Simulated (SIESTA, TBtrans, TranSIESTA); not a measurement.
# Transport through 3 layers of NaF(001) between Nb(100) leads

How does 3 layers of NaF(001) between Nb(100) leads carry current as the voltage rises? The current runs along the third cell vector; the first and last atoms are layers of the leads.

Program: SIESTA 5.4.2, TranSIESTA 5.4.2 and TBtrans 5.4.2. Level of theory: PBEsol, numerical atomic orbitals (DZP), PseudoDojo norm-conserving files converted to PSML; Green functions with half-infinite leads, in the first sound run; inputs show where later runs differ. Results are calculated unless marked as measured.

## (1) Starting point

The cell holds 19 atoms: 13 Nb, 3 F and 3 Na. Its edges and angles: a = 3.320 Å, b = 3.320 Å, c = 29.520 Å, α = 90.0°, β = 90.0°, γ = 90.0°. Regions: left electrode layer, 4 atoms (4 Nb); scattering region, 11 atoms (5 Nb, 3 F and 3 Na); right electrode layer, 4 atoms (4 Nb). The structure's axis is c.

As a file:

```cif
data_structure
_symmetry_space_group_name_H-M 'P 1'
_symmetry_Int_Tables_number 1
_cell_length_a 3.3200
_cell_length_b 3.3200
_cell_length_c 29.5200
_cell_angle_alpha 90.000
_cell_angle_beta 90.000
_cell_angle_gamma 90.000
_cell_volume 325.38
loop_
_atom_site_label
_atom_site_type_symbol
_atom_site_fract_x
_atom_site_fract_y
_atom_site_fract_z
_atom_site_occupancy
Nb1 Nb 0.00000 0.00000 0.02812 1
Nb2 Nb 0.50000 0.50000 0.08435 1
Nb3 Nb 0.00000 0.00000 0.14058 1
Nb4 Nb 0.50000 0.50000 0.19682 1
Nb5 Nb 0.00000 0.00000 0.25305 1
Nb6 Nb 0.50000 0.50000 0.30928 1
F7 F 0.50000 0.50000 0.39397 1
Na8 Na 0.00000 0.00000 0.39397 1
F9 F 0.00000 0.00000 0.47188 1
Na10 Na 0.50000 0.50000 0.47188 1
F11 F 0.50000 0.50000 0.54980 1
Na12 Na 0.00000 0.00000 0.54980 1
Nb13 Nb 0.50000 0.50000 0.63449 1
Nb14 Nb 0.00000 0.00000 0.69072 1
Nb15 Nb 0.50000 0.50000 0.74695 1
Nb16 Nb 0.00000 0.00000 0.80318 1
Nb17 Nb 0.50000 0.50000 0.85942 1
Nb18 Nb 0.00000 0.00000 0.91565 1
Nb19 Nb 0.50000 0.50000 0.97188 1
```

## (2) One principal layer of the lead

First the electrode alone: a periodic run of one principal layer, saved for the self-energies. Its Fermi level is the reference for all that follows.

ELEC.fdf reads:

```
SystemLabel ELEC
NumberOfAtoms 4
NumberOfSpecies 3
%block ChemicalSpeciesLabel
  1 41 Nb
  2 9 F
  3 11 Na
%endblock ChemicalSpeciesLabel
LatticeConstant 1.0 Ang
%block LatticeVectors
  3.320000 0.000000 0.000000
  0.000000 3.320000 0.000000
  0.000000 0.000000 6.640000
%endblock LatticeVectors
AtomicCoordinatesFormat Ang
%block AtomicCoordinatesAndAtomicSpecies
  0.000000 0.000000 0.830000 1
  1.660000 1.660000 2.490000 1
  0.000000 0.000000 4.150000 1
  1.660000 1.660000 5.810000 1
%endblock AtomicCoordinatesAndAtomicSpecies
XC.Functional GGA
XC.Authors PBEsol
PAO.BasisSize DZP
PAO.EnergyShift 0.01 Ry
PAO.SplitNorm 0.15
Mesh.Cutoff 300 Ry
ElectronicTemperature 300 K
Spin non-polarized
MaxSCFIterations 200
SCF.MustConverge true
SCF.DM.Tolerance 0.0001
SCF.H.Tolerance 0.001 eV
SCF.Mixer.Method Pulay
SCF.Mixer.Weight 0.05
SCF.Mixer.History 10
WriteMullikenPop 1
%block kgrid.MonkhorstPack
  8 0 0 0.0
  0 8 0 0.0
  0 0 14 0.0
%endblock kgrid.MonkhorstPack
Diag.ParallelOverK true
TS.HS.Save true
TS.DE.Save true
```

On the command line:

```bash
OMP_NUM_THREADS=1 mpirun -n 4 siesta ELEC.fdf > main.lead.out
```

Output:

```text
[set-up: chosen lines alone; mixer, timer, moment and ruler lines and repeats of a warning are left out throughout]
                           *  WELCOME TO SIESTA  *
reinit: Reading from file ELEC.fdf
reinit: System Label: ELEC
Semicore shell(s) with  8 electrons included in the valence for Nb
Semicore shell(s) with  8 electrons included in the valence for Na
%block PAO.Basis                 # Define Basis set
# WARNING: This information might be incomplete!
Nb                    5                    # Species label, number of l-shells
 n=4   0   1                         # n, l, Nzeta
   3.051
   1.000
 n=5   0   2                         # n, l, Nzeta
   7.906      5.949
   1.000      1.000
 n=4   1   1                         # n, l, Nzeta
   3.504
   1.000
 n=5   1   1                         # n, l, Nzeta
   7.906
   1.000
 n=4   2   2                         # n, l, Nzeta
   6.130      4.248
   1.000      1.000
F                     2                    # Species label, number of l-shells
 n=2   0   2                         # n, l, Nzeta
   3.215      2.054
   1.000      1.000
 n=2   1   2 P   1                   # n, l, Nzeta, Polarization, NzetaPol
   3.921      2.484
   1.000      1.000
Na                    4                    # Species label, number of l-shells
 n=2   0   1                         # n, l, Nzeta
   2.609
   1.000
 n=3   0   2                         # n, l, Nzeta
   8.826      6.675
   1.000      1.000
 n=2   1   1                         # n, l, Nzeta
   3.003
   1.000
 n=3   1   1                         # n, l, Nzeta
   8.826
   1.000
%endblock PAO.Basis
siesta: System type = bulk
initatomlists: Number of atoms, orbitals, and projectors:      4    76    72
redata: Spin configuration                          = none
redata: Mesh Cutoff                                 =   300.0000 Ry
redata: Max. number of SCF Iter                     =      200
Total number of electrons:    52.000000
siesta: k-grid: Number of k-points = 488
Attempting to read DM from file... Failed...
InitMesh: MESH = 36 x 36 x 72 = 93312
InitMesh: Mesh cutoff (required, used) =   300.000   324.961 Ry
[...]
iscf     Eharris(eV)        E_KS(eV)     FreeEng(eV)     dDmax    Ef(eV) dHmax(eV)
   scf:    1    -6750.284600    -6769.117456    -6769.129747  0.534416 -3.226866  5.767918
   scf:    2    -6770.300185    -6769.713960    -6769.725946  0.039430 -3.311529  5.294408
   scf:    3    -6774.728580    -6772.909303    -6772.921103  0.349302 -4.262866  0.098678
   scf:    4    -6772.909747    -6772.910698    -6772.922902  0.012309 -4.228731  0.115678
   scf:    5    -6772.912066    -6772.911546    -6772.923696  0.004758 -4.282147  0.009055
   scf:    6    -6772.911534    -6772.911541    -6772.923700  0.000472 -4.277614  0.003402
   scf:    7    -6772.911557    -6772.911550    -6772.923702  0.000295 -4.278861  0.000845
mix: Pulay -- inversion failed, > SVD [rank/size] 3 / 6
   scf:    8    -6772.911549    -6772.911549    -6772.923702  0.000020 -4.278826  0.000653
SCF Convergence by DM+H criterion
max |DM_out - DM_in|         :     0.0000199483
max |H_out - H_in|      (eV) :     0.0006527013
SCF cycle converged after 8 iterations
[...]
siesta: E_KS(eV) =            -6772.9115
[...]
Max    0.000000    constrained
[...]
siesta: Final energy (eV):
siesta:  Band Struct. =   -1418.726203
siesta:       Kinetic =    1963.379051
siesta:       Hartree =     812.830645
siesta:         Edftu =       0.000000
siesta:       Eso     =       0.000000
siesta:    Ext. field =       0.000000
siesta:         Exch. =   -1303.332735
siesta:         Corr. =    -107.003883
siesta:     Bulk bias =       0.000000
siesta:   Exch.-corr. =   -1410.336618
siesta:  Ion-electron =   -3937.409142
siesta:       Ion-ion =   -4201.375485
siesta:       Ekinion =       0.000000
siesta: D3 dispersion =       0.000000
siesta:         Total =   -6772.911549
siesta:         Fermi =      -4.278826
[...]
WARNING: BASIS_ENTHALPY and BASIS_HARRIS_ENTHALPY files are deprecated. They will be removed in future releases.
[...]
Mulliken Atomic Populations:
Atom #   charge [q] valence [e]  Species
     1    -0.000000   13.000000  Nb
     2    -0.000000   13.000000  Nb
     3     0.000000   13.000000  Nb
     4     0.000000   13.000000  Nb
--------------------
 Total    -0.000000
[...]
Job completed
Job completed
```

Wall time 15 s (4 MPI ranks of AMD EPYC 9R14 (Zen 4), shared host); peak memory 0.8 GiB.

This step gave:

```yaml
free_energy: -6772.9237 eV
fermi_energy: -4.279 eV
orbitals: 76
largest_coupling_past_the_next_principal_layer: 0 eV
```

SIESTA lists orbital radii in bohr. The longest on the lead's atoms, 7.91 bohr, is 4.18 Å, so two such orbitals overlap up to 8.37 Å; the nearest atoms of layers two apart are 8.63 Å apart. The projectors of the pseudopotentials let the Hamiltonian reach a little farther than the overlap.

The open system couples each principal layer to its neighbours alone. The stored Hamiltonian has no element past the next layer.

## (3) Self-consistent junction, 0 V

This step: PBEsol, numerical atomic orbitals (DZP), PseudoDojo norm-conserving files converted to PSML; open system by non-equilibrium Green functions (TranSIESTA 5.4.2).

The scattering region is made self-consistent with the leads attached; the density comes from a contour in the complex plane, and the charge is free to flow in or out.

DEV.fdf reads:

```
SystemLabel DEV
NumberOfAtoms 19
NumberOfSpecies 3
%block ChemicalSpeciesLabel
  1 41 Nb
  2 9 F
  3 11 Na
%endblock ChemicalSpeciesLabel
LatticeConstant 1.0 Ang
%block LatticeVectors
  3.320000 0.000000 0.000000
  0.000000 3.320000 0.000000
  0.000000 0.000000 29.520000
%endblock LatticeVectors
AtomicCoordinatesFormat Ang
%block AtomicCoordinatesAndAtomicSpecies
  0.000000 0.000000 0.830000 1
  1.660000 1.660000 2.490000 1
  0.000000 0.000000 4.150000 1
  1.660000 1.660000 5.810000 1
  0.000000 0.000000 7.470000 1
  1.660000 1.660000 9.130000 1
  1.660000 1.660000 11.630000 2
  0.000000 0.000000 11.630000 3
  0.000000 0.000000 13.930000 2
  1.660000 1.660000 13.930000 3
  1.660000 1.660000 16.230000 2
  0.000000 0.000000 16.230000 3
  1.660000 1.660000 18.730000 1
  0.000000 0.000000 20.390000 1
  1.660000 1.660000 22.050000 1
  0.000000 0.000000 23.710000 1
  1.660000 1.660000 25.370000 1
  0.000000 0.000000 27.030000 1
  1.660000 1.660000 28.690000 1
%endblock AtomicCoordinatesAndAtomicSpecies
XC.Functional GGA
XC.Authors PBEsol
PAO.BasisSize DZP
PAO.EnergyShift 0.01 Ry
PAO.SplitNorm 0.15
Mesh.Cutoff 300 Ry
ElectronicTemperature 300 K
Spin non-polarized
MaxSCFIterations 200
SCF.MustConverge true
SCF.DM.Tolerance 0.002
SCF.H.Tolerance 0.03 eV
TS.SCF.DM.Tolerance 0.0001
TS.SCF.H.Tolerance 2.205e-04 Ry
SCF.Mixer.Method Pulay
SCF.Mixer.Weight 0.05
SCF.Mixer.History 10
WriteMullikenPop 1
%block kgrid.MonkhorstPack
  8 0 0 0.0
  0 8 0 0.0
  0 0 2 0.0
%endblock kgrid.MonkhorstPack
%block TS.Elecs
  Left
  Right
%endblock TS.Elecs
%block TS.Elec.Left
  HS ELEC.TSHS
  DM-init bulk
  chemical-potential Left
  semi-inf-direction -A3
  electrode-position 1
  bulk true
  Eta 0.0001 eV
  Out-of-core true
  tbt.Out-of-core false
%endblock TS.Elec.Left
%block TS.Elec.Right
  HS ELEC.TSHS
  DM-init bulk
  chemical-potential Right
  semi-inf-direction +A3
  electrode-position end -1
  bulk true
  Eta 0.0001 eV
  Out-of-core true
  tbt.Out-of-core false
%endblock TS.Elec.Right
%block TS.ChemPots
  Left
  Right
%endblock TS.ChemPots
%block TS.ChemPot.Left
  mu V/2
  contour.eq
    begin
      C-Left
      T-Left
    end
%endblock TS.ChemPot.Left
%block TS.Contour.C-Left
  part circle
  from -80.0 eV + V/2 to -10 kT + V/2
  points 40
  method g-legendre
%endblock TS.Contour.C-Left
%block TS.Contour.T-Left
  part tail
  from prev to inf
  points 10
  method g-fermi
%endblock TS.Contour.T-Left
%block TS.ChemPot.Right
  mu -V/2
  contour.eq
    begin
      C-Right
      T-Right
    end
%endblock TS.ChemPot.Right
%block TS.Contour.C-Right
  part circle
  from -80.0 eV - V/2 to -10 kT - V/2
  points 40
  method g-legendre
%endblock TS.Contour.C-Right
%block TS.Contour.T-Right
  part tail
  from prev to inf
  points 10
  method g-fermi
%endblock TS.Contour.T-Right
TS.Elecs.Neglect.Principal true
TS.Contours.Eq.Pole 2.5 eV
%block TS.Contours.nEq
  neq
%endblock TS.Contours.nEq
%block TS.Contour.nEq.neq
  part line
  from -|V|/2 - 5 kT to |V|/2 + 5 kT
  delta 0.02 eV
  method mid-rule
%endblock TS.Contour.nEq.neq
Diag.ParallelOverK true
SaveElectrostaticPotential true
DM.UseSaveDM true
SolutionMethod transiesta
TS.Voltage 0 eV
TS.SCF.dQ.Converge false
TS.Contours.nEq.Eta 0.005 eV
```

On the command line:

```bash
OMP_NUM_THREADS=1 mpirun -n 4 siesta DEV.fdf > main.scf0.out
```

Output:

```text
[set-up: chosen lines alone; mixer, timer, moment and ruler lines and repeats of a warning are left out throughout]
                           *  WELCOME TO SIESTA  *
reinit: Reading from file DEV.fdf
reinit: System Label: DEV
Semicore shell(s) with  8 electrons included in the valence for Nb
Semicore shell(s) with  8 electrons included in the valence for Na
# WARNING: This information might be incomplete!
siesta: System type = bulk
initatomlists: Number of atoms, orbitals, and projectors:     19   313   297
redata: Spin configuration                          = none
redata: Mesh Cutoff                                 =   300.0000 Ry
redata: Max. number of SCF Iter                     =      200
Total number of electrons:   217.000000
siesta: k-grid: Number of k-points = 77
Electrode: Left has very few k-points in the semi-infinite direction, at least 20 is recommended.
ts: Voltage                                         =    0.0000 Volts
ts: Electronic temperature                          =  300.000000 K
ts: Solution method                                 =    BTD
ts:           >> Electrodes <<
ts: >> Left
ts:   Semi-infinite direction for electrode         = negative wrt. E3
ts:   Chemical shift                                =    0.000000 eV
ts:   Electronic temperature                        =  300.000000 K
ts:   Bulk H, S in electrode region                 =    T
ts: >> Right
ts:   Semi-infinite direction for electrode         = positive wrt. E3
ts:   Chemical shift                                =    0.000000 eV
ts:   Electronic temperature                        =  300.000000 K
ts:   Bulk H, S in electrode region                 =    T
ts:            >> Residual contour <<
ts:    Number of poles                              =   16
ts:          >> Equilibrium contour <<
 Left principal cell is perfect!
 Right principal cell is perfect!
Attempting to read DM, EDM from TSDE file... Failed...
Attempting to read DM from file... Failed...
transiesta: Initialization run using siesta
InitMesh: MESH = 36 x 36 x 320 = 414720
InitMesh: Mesh cutoff (required, used) =   300.000   324.765 Ry
[...]
iscf     Eharris(eV)        E_KS(eV)     FreeEng(eV)     dDmax    Ef(eV) dHmax(eV)
   scf:    1   -27526.046241   -27680.990540   -27681.011154  0.531073 -3.076265 85.486444
   scf:    2   -20323.820758   -25461.987317   -25462.011372  1.166839 -4.726463614.620876
   scf:    3   -27683.472605   -27729.923251   -27729.952456  1.017340 -3.256520 16.310975
   scf:    4   -27733.372128   -27731.740040   -27731.770193  0.031936 -3.343608 13.448448
   scf:    5   -27705.969768   -27727.916412   -27727.968690  0.188239 -3.814301 40.811694
   scf:    6   -27741.516321   -27740.440738   -27740.475524  0.109850 -3.799567  3.366496
   scf:    7   -27711.645866   -27732.152670   -27732.190338  0.137355 -3.982167 44.763037
   scf:    8   -27728.360008   -27730.395532   -27730.433371  0.011668 -3.995612 48.437857
   scf:    9   -27600.722513   -27676.663288   -27676.700748  0.122890 -4.149946 96.454538
   scf:   10   -27766.406195   -27735.604155   -27735.645341  0.116463 -4.349027 37.769279
   scf:   11   -27726.354297   -27731.377366   -27731.419339  0.021854 -4.398062 41.736680
   scf:   12   -27748.716710   -27742.755982   -27742.802785  0.060281 -4.417628 16.210294
[... 44 further cycles ...]
ts-scf:   33   -33329.229888   -33329.277707   -33329.277707  0.001213 -4.471878  0.096433
ts-q:         D        E1        C1        E2        C2         dQ
ts-q:   111.219    50.206     1.805    50.206     1.764 -0.558E-02
ts-scf:   34   -33329.207038   -33329.242730   -33329.242730  0.000822 -4.471878  0.104265
ts-q:   111.216    50.206     1.803    50.206     1.763 -0.115E-01
ts-scf:   35   -33328.999988   -33329.122864   -33329.122864  0.001423 -4.471878  0.063985
ts-q:   111.217    50.206     1.804    50.206     1.763 -0.952E-02
ts-scf:   36   -33329.214463   -33329.168233   -33329.168233  0.000665 -4.471878  0.036832
ts-q:   111.216    50.206     1.804    50.206     1.763 -0.102E-01
ts-scf:   37   -33329.111322   -33329.139934   -33329.139934  0.000597 -4.471878  0.021802
ts-q:   111.216    50.206     1.804    50.206     1.763 -0.104E-01
ts-scf:   38   -33329.089029   -33329.114527   -33329.114527  0.000628 -4.471878  0.022572
ts-q:   111.216    50.206     1.804    50.206     1.763 -0.104E-01
ts-scf:   39   -33329.077268   -33329.095896   -33329.095896  0.000550 -4.471878  0.024180
ts-q:   111.216    50.206     1.804    50.206     1.763 -0.102E-01
ts-scf:   40   -33329.174554   -33329.135172   -33329.135172  0.001594 -4.471878  0.006990
ts-q:   111.216    50.206     1.804    50.206     1.763 -0.101E-01
ts-scf:   41   -33329.118310   -33329.126739   -33329.126739  0.000478 -4.471878  0.003680
ts-q:   111.216    50.206     1.804    50.206     1.763 -0.996E-02
ts-scf:   42   -33329.141436   -33329.134045   -33329.134045  0.000115 -4.471878  0.003576
ts-q:   111.216    50.206     1.804    50.206     1.763 -0.985E-02
ts-scf:   43   -33329.137337   -33329.135667   -33329.135667  0.000119 -4.471878  0.001116
ts-q:   111.216    50.206     1.804    50.206     1.763 -0.995E-02
ts-scf:   44   -33329.126759   -33329.131235   -33329.131235  0.000076 -4.471878  0.001693
SCF Convergence by DM+H criterion
max |DM_out - DM_in|         :     0.0000759572
max |H_out - H_in|      (eV) :     0.0016930546
     Q(TS) - Q(dev)          :    -0.0099476664
SCF cycle converged after 44 iterations
[...]
siesta: E_KS(eV) =           -27745.1436
[...]
Max    1.368760    constrained
[...]
Max    1.368760    constrained
[...]
transiesta: Charge distribution, target =    217.00000
Total charge                  [Q]  :    216.99005
Device                        [D]  :    111.21626
Left                          [E1] :    50.20641
Left                 / device [C1] :     1.80436
Right                         [E2] :    50.20641
Right                / device [C2] :     1.76302
Other                         [O]  :      1.79359
Excess charge                [dQ]  : -9.94767E-03
[...]
siesta: Final energy (eV):
siesta:  Band Struct. =   -5910.949691
siesta:       Kinetic =    9965.530756
siesta:       Hartree =    6108.992484
siesta:         Edftu =       0.000000
siesta:       Eso     =       0.000000
siesta:    Ext. field =       0.000000
siesta:         Exch. =   -5168.265691
siesta:         Corr. =    -408.640212
siesta:     Bulk bias =       0.000000
siesta:   Exch.-corr. =   -5576.905903
siesta:  Ion-electron =  -23395.124426
siesta:       Ion-ion =  -14847.636491
siesta:       Ekinion =       0.000000
siesta: D3 dispersion =       0.000000
siesta:         Total =  -27745.143581
ts:         E-dN  =       0.000000
ts:     Band Stru =   -3086.541612
ts:       Kinetic =    6057.094590
ts:      Ion-elec =  -25070.675915
ts:         Total =  -33329.131235
siesta:         Fermi =      -4.471878
siesta: Atomic forces (eV/Ang):
siesta:      1   -0.000000    0.000000    0.000069
siesta:      2   -0.000001    0.000001   -0.119316
siesta:      3   -0.000007    0.000018   -0.140102
siesta:      4    0.000006   -0.000014    1.113764
siesta:      5    0.000002   -0.000005    0.274355
siesta:      6   -0.000000   -0.000001   -1.368760
siesta:      7   -0.000000    0.000000   -0.203030
siesta:      8   -0.000000    0.000000   -0.188365
siesta:      9    0.000000    0.000000    0.000407
siesta:     10   -0.000000    0.000000   -0.002349
siesta:     11   -0.000000    0.000000    0.204341
siesta:     12   -0.000000    0.000000    0.186458
siesta:     13    0.000000   -0.000002    1.304096
siesta:     14   -0.000000    0.000001   -0.765012
siesta:     15    0.000002   -0.000003   -0.020456
siesta:     16    0.000004   -0.000009   -0.297610
siesta:     17   -0.000006    0.000013    0.015707
siesta:     18    0.000000   -0.000001    0.000228
siesta:     19   -0.000000    0.000000   -0.000623
siesta: ----------------------------------------
siesta:    Tot    0.000000    0.000000   -0.006198
[...]
WARNING: BASIS_ENTHALPY and BASIS_HARRIS_ENTHALPY files are deprecated. They will be removed in future releases.
[...]
Mulliken Atomic Populations:
Atom #   charge [q] valence [e]  Species
     1     0.000034   12.999966  Nb
     2     0.001144   12.998856  Nb
     3    -0.000208   13.000208  Nb
     4    -0.006355   13.006355  Nb
     5    -0.003592   13.003592  Nb
     6     0.026512   12.973488  Nb
     7    -0.339158    7.339158  F
     8     0.336494    8.663506  Na
     9    -0.405904    7.405904  F
    10     0.385856    8.614144  Na
    11    -0.339206    7.339206  F
    12     0.335999    8.664001  Na
    13     0.026453   12.973547  Nb
    14    -0.021440   13.021440  Nb
    15    -0.001965   13.001965  Nb
    16     0.012993   12.987007  Nb
    17     0.001691   12.998309  Nb
    18     0.000590   12.999410  Nb
    19     0.000011   12.999989  Nb
--------------------
 Total     0.009948
[...]
Job completed
Job completed
```

Elapsed: 4.4 min, on 4 MPI ranks; peak memory 1.2 GiB.

Numbers from this step:

- orbitals: 313
- excess charge of the open region: -0.00995 e

The open region is not held to a fixed charge; it ends 0.0100 electron under neutrality, which is small. The largest force on an atom between the electrode layers and over 3 Å from them is 1.4 eV/Å, so this geometry lies well off its minimum at this level.

(Part 1 of 2 ends here.)

[Logs are printed without paths, hosts, clocks, repeated set-up lines and the standing remarks that a program may print on its own settings, such as how far it seeks lower states.]

[Hosts, paths, dates, database ids (printed as entryN), source tags and the programs' standing remarks are cut or masked in the printed files.]

[The hand estimate by Mott's formula is printed only where it lies within 25 % of the full integral.]
